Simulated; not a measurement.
# Se chain started as a zigzag: one chain at several levels of theory, part 3 of 4

Wanted: the relaxed geometry and the open channels of the Se chain started as a zigzag, by several methods.

DFT PBE, plane waves, PAW; relaxation of a chain's period (the session's first sound run).

So far, conductance of the lead as this run defines it (G₀): 2.00 in steps 3, 5 and 7.

### 8. Relaxation of atoms and period

This step: DFT LDA, plane waves, PAW; relaxation of a chain's period.

The relaxation is repeated under another functional. LDA has no gradient terms and tends to overbind, so it marks the short end of the likely bond lengths.

input.yaml

```yaml
crystal:
  lattice:
    - [9.0, 0.0, 0.0]
    - [0.0, 7.5, 0.0]
    - [0.0, 0.0, 4.0262410234]
  atoms:
    - { symbol: Se, position: [0.440533602, 0.5, 0.0], spin: 0.3 }
    - { symbol: Se, position: [0.559466398, 0.5, 0.5], spin: 0.3 }
magnetization:
  spin_polarized: true
kpoints:
  mp_grid: { grid: [1, 1, 20] }
scf:
  occupations: { method: fermi_dirac, width: 0.05 }
hamiltonian:
  xc: lda
relax:
  cell: { fix: [a, b, alpha, beta, gamma] }
  max_steps: 60
```

Launch:

```bash
> dft run input.yaml --threads 4 --pin off --max-ram 8192MiB --backend cpu --events-out ev --progress --plain --runs-dir out
```

Numbers of over 12 decimals in the logs are rounded to 6 here.

The program printed:

```text
[...]
Crystal: 2 atoms, lattice volume = 271.771 Å³
Basis set: ecut = 420 eV, 5335 PW (Γ)
Bands: 21, of which v1, the nominal top of the filled ones, is band 16 counted from 1 (15 counted from 0)
Symmetry: 8 space group operations
[...]
k-points: 11 of 20
[...]
Starting moments: Σ|m| = 0.6 μB on 2 of 2 sites
[...]
-0.000000       0.000000       0.024937
  P = ⅓ Tr σ = 0.0307 GPa (0.307 kbar)
--- Relaxed structure (7 steps of the walk, 6 accepted, 1 SCFs on fresh bases) ---
[...]
cell:  # Å, volume = 274.8810 Å³
    - [9.0, 0.0, 0.0]
    - [0.0, 7.5, 0.0]
    - [0.0, 0.0, 4.072312]
  atoms:
    - { symbol: Se, position: [0.435295, 0.500000, 0.0] }
    - { symbol: Se, position: [0.564705, 0.500000, 0.500000] }
[key lines of the parts left out:]
SCF converged after 7 iterations
Magnetization: -0.0000 μB (16.0000 up, 16.0000 down)
Free energy (F): -10765.417649 eV
Fermi energy:    -2.911225 eV
```

The job ended after 15 s (4 threads of Arm Neoverse V1, shared host; peak memory 0.55 GiB).

Relaxation path:

```csv
step,energy less that of the first step (eV),largest force component (eV/Å),pressure (GPa),volume (Å³)
1,0.0000,1.3071,0.84,271.77
2,-0.0596,0.2195,-0.06,269.51
3,-0.0659,0.1258,0.06,270.85
4,0.0646,1.1782,0.39,284.14
5,-0.0692,0.2474,0.02,277.18
6,-0.0724,0.0885,0.05,273.39
7,-0.0741,0.0075,0.03,274.88
8*,-0.0742,0.0076,0.03,274.88
```

Relaxation steps marked * repeat the geometry before them on a plane-wave basis chosen anew for their cell, so energy and pressure can jump there. Relaxation step 4 was tried and not accepted.

The run keeps the 8 symmetry operations that it works with, so distortions that break them were not tested.

```csv
cell as run,before,after,change
c (Å),4.026,4.072,+1.1 %
```

The atoms that moved most (Å, along periodic axes as changes of fractional coordinates times the final cell, across vacuum about the mean position):

```csv
atom,dx,dy,dz,length
Se1,-0.047,0.000,0.000,0.047
Se2,0.047,0.000,0.000,0.047
```

The relaxed structure:

```xyz
2
Lattice="9.0000 0.0000 0.0000 0.0000 7.5000 0.0000 0.0000 0.0000 4.0723" Properties=species:S:1:pos:R:3
Se    3.9177    3.7500    0.0000
Se    5.0823    3.7500    2.0362
```

The cell's length comes to 4.072 Å, -1.6 % against the first run, with no moment.

The cell grew by 1.1 % in its periodic edges. From the first step to the last the energy fell by 0.074 eV, across changes of basis, and the largest move was 0.047 Å (Se1 and 1 other atom alike).

### 9. Bands of the perfect wire, level LDA, cutoff 420 eV

This step: DFT LDA, plane waves, PAW; channels and complex bands of a perfect chain.

The channels are counted again under LDA, at the period that it gave.

input.yaml

```yaml
crystal:
  lattice:
    - [9.0, 0.0, 0.0]
    - [0.0, 7.5, 0.0]
    - [0.0, 0.0, 4.0723116836]
  atoms:
    - { symbol: Se, position: [0.435294993, 0.5, 0.0] }
    - { symbol: Se, position: [0.564705007, 0.5, 0.5] }
kpoints:
  mp_grid: { grid: [1, 1, 20] }
  band_path: { path: ["Γ", Z], npoints: 60 }
scf:
  occupations: { method: fermi_dirac, width: 0.05 }
hamiltonian:
  xc: lda
output:
  transmission:
    e_range: [-2, 2]
    de: 0.035
    kmesh: [1, 1]
    reduced_basis: true
    leads: [[0, 0]]
  dos: { projected: true, e_range: [-6, 4] }
```

The program printed:

```text
[...]
Crystal: 2 atoms, lattice volume = 274.881 Å³
Basis set: ecut = 420 eV, 5387 PW (Γ)
Bands: 20, of which v1, the nominal top of the filled ones, is band 16 counted from 1 (15 counted from 0)
Symmetry: 8 space group operations
[...]
k-points: 11 of 20
[...]
k-point 10: bands = [... 12 lower, -6.8249, -6.8249, -4.6580, -4.6580, 0.3827, 0.3827, 3.0951, 3.0951]
--- Transmission ---
  basis      : 595 plane waves across, 6 finite elements along
  points     : 1, standing for a mesh of 1 x 1
[...]
crystal 0  : Se2, at the sites [0, 0], period 4.0723 Å: whole cells are its period
[...]
filled         : 40.8 meV under the level at which it is neutral
    channels       : 2.000000e0 a spin
[...]
[key lines of the parts left out:]
SCF converged after 6 iterations
Free energy (F): -10765.417649 eV
Fermi energy:    -2.911336 eV
```

Run time: 19 s. Hardware: 4 threads; peak memory 0.61 GiB; 68 s of CPU time.

Table of open channels of the lead, one spin by energy, zero at the Fermi level:

```csv
energy (eV),"open channels of the lead, one spin"
-2.00,2
-1.90,2
-1.79,2
-1.69,3
-1.58,3
-1.48,3
-1.37,3
-1.23,2
-1.12,2
-1.02,2
-0.92,2
-0.81,2
-0.70,2
-0.60,2
-0.49,2
-0.39,2
-0.28,2
-0.18,2
-0.07,2
-0.01,2
0.07,2
0.17,2
0.28,2
0.38,2
0.48,2
0.59,2
0.69,1
0.80,1
0.91,1
1.01,1
1.11,1
1.22,1
1.36,1
1.47,1
1.57,1
1.68,1
1.78,1
1.89,1
1.99,1
```

At the computed energy nearest the Fermi level there are 2 channels a spin, and the thermal average gives 2.00 G₀.

### 10. Comparing the runs

Times are for 4 threads of Arm Neoverse V1, shared host. The runs compared:

```csv
no.,level,conductance of the lead as this run defines it (G₀),time,memory (GiB)
1,PBE,2.000,19 s,0.63
2,r2SCAN,2.000,22 s,1.0
3,RPBE,2.000,20 s,0.65
4,LDA,2.000,19 s,0.61
```

### 11. Relaxing the period, cutoff 1170.09 eV

This step: DFT PBE, plane waves, norm-conserving; relaxation of a chain's period.

The same functional on other atomic datasets tests how far the result hangs on the treatment of the cores. Against the first PBE run of this kind, the cutoff is 1170.09 eV against 420.

input.yaml

```yaml
crystal:
  lattice:
    - [9.0, 0.0, 0.0]
    - [0.0, 7.5, 0.0]
    - [0.0, 0.0, 4.0262410234]
  atoms:
    - { symbol: Se, position: [0.440533602, 0.5, 0.0], spin: 0.3 }
    - { symbol: Se, position: [0.559466398, 0.5, 0.5], spin: 0.3 }
magnetization:
  spin_polarized: true
kpoints:
  mp_grid: { grid: [1, 1, 20] }
scf:
  occupations: { method: fermi_dirac, width: 0.05 }
hamiltonian:
  xc: pbe
  pseudopotentials: { kind: nc }
relax:
  cell: { fix: [a, b, alpha, beta, gamma] }
  max_steps: 60
```

The program printed:

```text
[...]
Crystal: 2 atoms, lattice volume = 271.771 Å³
Basis set: ecut = 1170.089609 eV, 24737 PW (Γ), exchange–correlation on 216×180×90 points (8 copies of the dense FFT grid, shifted against one another)
Bands: 21, of which v1, the nominal top of the filled ones, is band 16 counted from 1 (15 counted from 0)
Symmetry: 8 space group operations
[...]
-0.000000       0.000000       0.018464
  P = ⅓ Tr σ = 0.0304 GPa (0.304 kbar)
--- Relaxed structure (8 steps of the walk, 7 accepted, 1 SCFs on fresh bases) ---
[...]
cell:  # Å, volume = 279.2991 Å³
    - [9.0, 0.0, 0.0]
    - [0.0, 7.5, 0.0]
    - [0.0, 0.0, 4.137764]
  atoms:
    - { symbol: Se, position: [0.434304, 0.500000, 0.0] }
    - { symbol: Se, position: [0.565696, 0.500000, 0.5] }
[key lines of the parts left out:]
SCF converged after 6 iterations
Magnetization: -0.0000 μB (16.0000 up, 16.0000 down)
Free energy (F): -6597.441631 eV
Fermi energy:    -2.733967 eV
```

Wall time 80 s (4 threads); peak memory 1.4 GiB.

The cell's length comes to 4.138 Å, -0.0 % against the first run, with no moment.

### 12. Relaxation of atoms and period

This step: DFT PBE, plane waves, PAW; relaxation of a chain's period.

No moment formed, so a run without spin should agree; this checks it and saves time.

input.yaml, the sections that differ from step 11:

```yaml
crystal:
  lattice:
    - [9.0, 0.0, 0.0]
    - [0.0, 7.5, 0.0]
    - [0.0, 0.0, 4.0262410234]
  atoms:
    - { symbol: Se, position: [0.440533602, 0.5, 0.0] }
    - { symbol: Se, position: [0.559466398, 0.5, 0.5] }
hamiltonian:
  xc: pbe
# kpoints, scf, relax: as in step 11
# magnetization: removed
```

The program printed:

```text
[...]
Crystal: 2 atoms, lattice volume = 271.771 Å³
Basis set: ecut = 420 eV, 5335 PW (Γ), exchange–correlation on 128×108×54 points (8 copies of the dense FFT grid, shifted against one another)
Bands: 20, of which v1, the nominal top of the filled ones, is band 16 counted from 1 (15 counted from 0)
Symmetry: 8 space group operations
[...]
k-points: 11 of 20
[...]
0.002449       0.000000       0.000000
        0.000000       0.078749       0.000000
        0.000000       0.000000       0.018002
  P = ⅓ Tr σ = 0.0331 GPa (0.331 kbar)
--- Relaxed structure (9 steps of the walk, 7 accepted, 2 SCFs on fresh bases) ---
[...]
cell:  # Å, volume = 279.3451 Å³
    - [9.0, 0.0, 0.0]
    - [0.0, 7.5, 0.0]
    - [0.0, 0.0, 4.138446]
  atoms:
    - { symbol: Se, position: [0.434328, 0.5, 0.0] }
    - { symbol: Se, position: [0.565672, 0.5, 0.5] }
[key lines of the parts left out:]
SCF converged after 3 iterations
Free energy (F): -10937.598344 eV
Fermi energy:    -2.825367 eV
```

The job ended after 9.2 s (4 threads; peak memory 0.52 GiB; 34 s of CPU time).

The cell's length comes to 4.138 Å, +0.0 % against the first run, with spin left out.

### 13. Side by side

Times are for 4 threads of Arm Neoverse V1, shared host. Results by setting:

```csv
no.,level,cell length along the wire (Å),time,memory (GiB)
1,PBE,4.138,24 s,0.58
2,r2SCAN,3.998,44 s,1.1
3,RPBE,4.163,23 s,0.59
4,LDA,4.072,15 s,0.55
5,"PBE, NC files",4.138,80 s,1.4
6,"PBE, no spin",4.138,9.2 s,0.52
```

### 14. Two-component spinors

This step: DFT PBE, plane waves, fully relativistic PAW; channels of a perfect chain with spin-orbit coupling.

Spin-orbit coupling mixes the spins and splits bands that cross or touch without it, so it can open or close channels. Fully relativistic datasets take the place of the scalar ones. The window is narrow, since spinor matrices are twice as large.

input.yaml

```yaml
crystal:
  lattice:
    - [9.0, 0.0, 0.0]
    - [0.0, 7.5, 0.0]
    - [0.0, 0.0, 4.1384391427]
  atoms:
    - { symbol: Se, position: [0.434328155, 0.5, 0.0] }
    - { symbol: Se, position: [0.565671845, 0.5, 0.5] }
kpoints:
  mp_grid: { grid: [1, 1, 20] }
  band_path: { path: ["Γ", Z], npoints: 60 }
scf:
  occupations: { method: fermi_dirac, width: 0.05 }
hamiltonian:
  xc: pbe
  pseudopotentials: { kind: paw_fr }
output:
  transmission:
    e_range: [-0.42, 0.42]
    de: 0.035
    kmesh: [1, 1]
    reduced_basis: false
    leads: [[0, 0]]
magnetization:
  noncollinear: true
  spin_orbit: true
```

The program printed:

```text
[...]
non-collinear run that drives no moment, with spin-orbit: no starting moment large enough to seed its density (crystal.atoms[].spin), no starting occupations that ask for one, no magnetisation constraint and no magnetic field, so the semilocal B_xc is pinned to zero
Crystal: 2 atoms, lattice volume = 279.345 Å³
Basis set: ecut = 420 eV, 5463 PW (Γ)
Bands: 40, of which v1, the nominal top of the filled ones, is band 32 counted from 1 (31 counted from 0)
Symmetry: 8 space group operations + 8 with time reversal
[...]
k-points: 11 of 20
Projection manifold: j_resolved (fully-relativistic pseudo-atomic orbitals)
[...]
SCF iter   1: F=—  HF=-10937.966705 eV  |F-HF|=—  |Δ(HF+E_count)|=         —  Δρ=8.64e-3  dr2=1.34e-1  dr2_m=0.00e0 (ungated)  ethr=4.25e-4  |M|=0.00e0 ∫|m|=0.00e0 μB  |m|>n=0.0e0 m-floor=0.0e0 τ_xc=0.0e0  β_m=0.30  ⟨swp⟩=2.0  Hψ=1567  notcnv=0
[...]
spin=Noncollinear: Resta preconditioning applied to the charge; magnetization (m_x, m_y, m_z) channels mix plain (no charge-response kernel on spin).
SCF iter   2: F=—  HF=-10937.954220 eV  |F-HF|=—  |Δ(HF+E_count)|=   1.25e-2  Δρ=6.03e-3  dr2=6.58e-2  dr2_m=0.00e0 (ungated)  ethr=4.19e-4  |M|=0.00e0 ∫|m|=0.00e0 μB  |m|>n=0.0e0 m-floor=0.0e0 τ_xc=0.0e0  β_m=0.64  ⟨swp⟩=2.1  Hψ=240  notcnv=0
[...]
SCF iter   6: F=-10937.945261 eV  HF=-10937.945261 eV  |F-HF|=3.25e-8  |Δ(HF+E_count)|=   2.01e-7  Δρ=3.97e-6  dr2=4.34e-8  dr2_m=0.00e0 (ungated)  ethr=3.13e-10  |M|=0.00e0 ∫|m|=0.00e0 μB  |m|>n=0.0e0 m-floor=0.0e0 τ_xc=0.0e0  ⟨swp⟩=8.4  Hψ=871  notcnv=0
SCF 1 converged in 6 iterations: F = -10937.945261 eV  dr2 = 4.34e-8
[...]
transmission: 6 of 6 steps passed
Second SCF, for the conductance: iteration 1, dr2 5.530e-4 eV
Second SCF, for the conductance: iteration 2, dr2 1.880e-4 eV
Second SCF, for the conductance: iteration 3, dr2 1.885e-6 eV
Second SCF, for the conductance: iteration 4, dr2 9.645e-8 eV
Second SCF, for the conductance: iteration 5, dr2 1.456e-8 eV
transmission: 6 of 6 steps passed
SCF converged after 6 iterations
Magnetization: |M| = 0.0000 μB,  M = (+0.0000, +0.0000, +0.0000) μB
Absolute magnetization: 0.0000 μB (∫|m|)
  site 0: m = (+0.0000, +0.0000, +0.0000) μB, |m| = 0.0000 μB  (R = 0.98 Å)
  site 1: m = (+0.0000, +0.0000, +0.0000) μB, |m| = 0.0000 μB  (R = 0.98 Å)
Free energy (F): -10937.945261 eV
[...]
Internal energy: -10937.939141 eV  (E = F + TS)
E sigma→0 (E₀):  -10937.942201 eV
Entropy (-TS):   -0.006120 eV (-3.060 meV/atom)
Fermi energy:    -2.812677 eV
[...]
--- Band table (eV; the first three rows and the last of 11) ---
  k-point 0: bands = [... 28 lower, -4.4118, -4.4118, -4.1149, -4.1149, -2.2254, -2.2254, 0.1499, 0.1499, ... 4 higher]
  k-point 1: bands = [... 28 lower, -4.3169, -4.3169, -4.1454, -4.1454, -2.2564, -2.2564, 0.1167, 0.1167, ... 4 higher]
  k-point 2: bands = [... 28 lower, -4.2809, -4.2809, -3.9992, -3.9992, -2.3482, -2.3482, 0.0463, 0.0463, ... 4 higher]
  k-point 10: bands = [... 28 lower, -4.4638, -4.4638, -4.4638, -4.4638, 0.3556, 0.3556, 0.3556, 0.3556, ... 4 higher]
--- Transmission ---
  basis      : 595 plane waves across, 6 finite elements along
  points     : 1, standing for a mesh of 1 x 1
  filling    : by a second SCF (5 iterations) under fermi_dirac of width 0.025852 eV on a mesh of 1 x 1 x 116, whose Fermi level is -2.779200 eV
[...]
crystal 0  : Se2, at the sites [0, 0], period 4.1384 Å: whole cells are its period
[...]
filled         : 0.0 meV over the level at which it is neutral
    channels       : 0.000000e0 of both spins
[...]
slowest decay  : 0.0135 /Å at (0.0000, 0.0000)
```

The job ended after 35 min (4 threads; peak memory 6.4 GiB; 2.1 h of CPU time).

Numbers from this step:

```yaml
energy_at_zero_smearing: -10937.9422 eV
conductance_of_the_lead_as_this_run_defines_it: 0.3278 G₀
slowest_decay_in_the_lead_at_the_energy_nearest_the_fermi_level: 0.0135 Å⁻¹
channels_at_the_energy_nearest_the_fermi_level_both_spins: 0
band_gap: 0.1310 eV
```

Open channels of the lead, both spins against energy, zero at the Fermi level:

```csv
energy (eV),"open channels of the lead, both spins"
-0.420,4
-0.385,4
-0.350,4
-0.315,4
-0.245,4
-0.210,4
-0.175,4
-0.140,4
-0.105,4
-0.070,4
-0.035,0
0.000,0
0.035,0
0.070,4
0.105,4
0.140,4
0.175,4
0.210,4
0.245,4
0.315,4
0.350,4
0.385,4
0.420,4
```

The slowest values at each energy, most degenerate partners merged, listed up to 1.5 1/Å. Im kz of the slowest decaying states against energy, zero at the Fermi level:

```csv
energy (eV),decay 1 (Å⁻¹),decay 2 (Å⁻¹),decay 3 (Å⁻¹),decay 4 (Å⁻¹)
-0.420,0.379,0.722,1.15,1.16
-0.350,0.396,0.703,1.14,1.15
-0.315,0.405,0.694,1.14,1.14
-0.245,0.423,0.672,1.13,1.13
-0.175,0.445,0.648,1.12,1.13
-0.105,0.471,0.618,1.11,1.12
-0.070,0.488,0.598,1.11,1.11
0.000,0.0135,0.541,1.10,1.10
0.070,0.539,1.09,1.10,1.22
0.105,0.537,1.09,1.09,1.22
0.175,0.534,1.08,1.08,1.21
0.245,0.531,1.07,1.07,1.20
0.315,0.528,1.06,1.06,1.19
0.350,0.526,1.05,1.06,1.19
0.420,0.522,1.04,1.05,1.18
```

Electronic bands along the path, in eV, zero at the Fermi level:

```csv
point,band 29,band 30,band 31,band 32,band 33,band 34,band 35,band 36
Γ,-1.60,-1.60,-1.30,-1.30,0.59,0.59,2.96,2.96
halfway,-2.16,-2.16,-0.15,-0.15,0.50,0.50,2.81,2.81
Z,-1.65,-1.65,-1.65,-1.65,3.17,3.17,3.17,3.17
```

At the computed energy nearest the Fermi level there are 0 spinor channels, and the thermal average gives 0.328 G₀; the gap is 0.13 eV.

[end of part 3 of 4]

[Logs are printed without paths, hosts, clocks, repeated set-up lines and the standing remarks that a program may print on its own settings, such as how far it seeks lower states.]

[Hosts, paths, dates, database ids (printed as entryN), source tags and the programs' standing remarks are cut or masked in the printed files.]
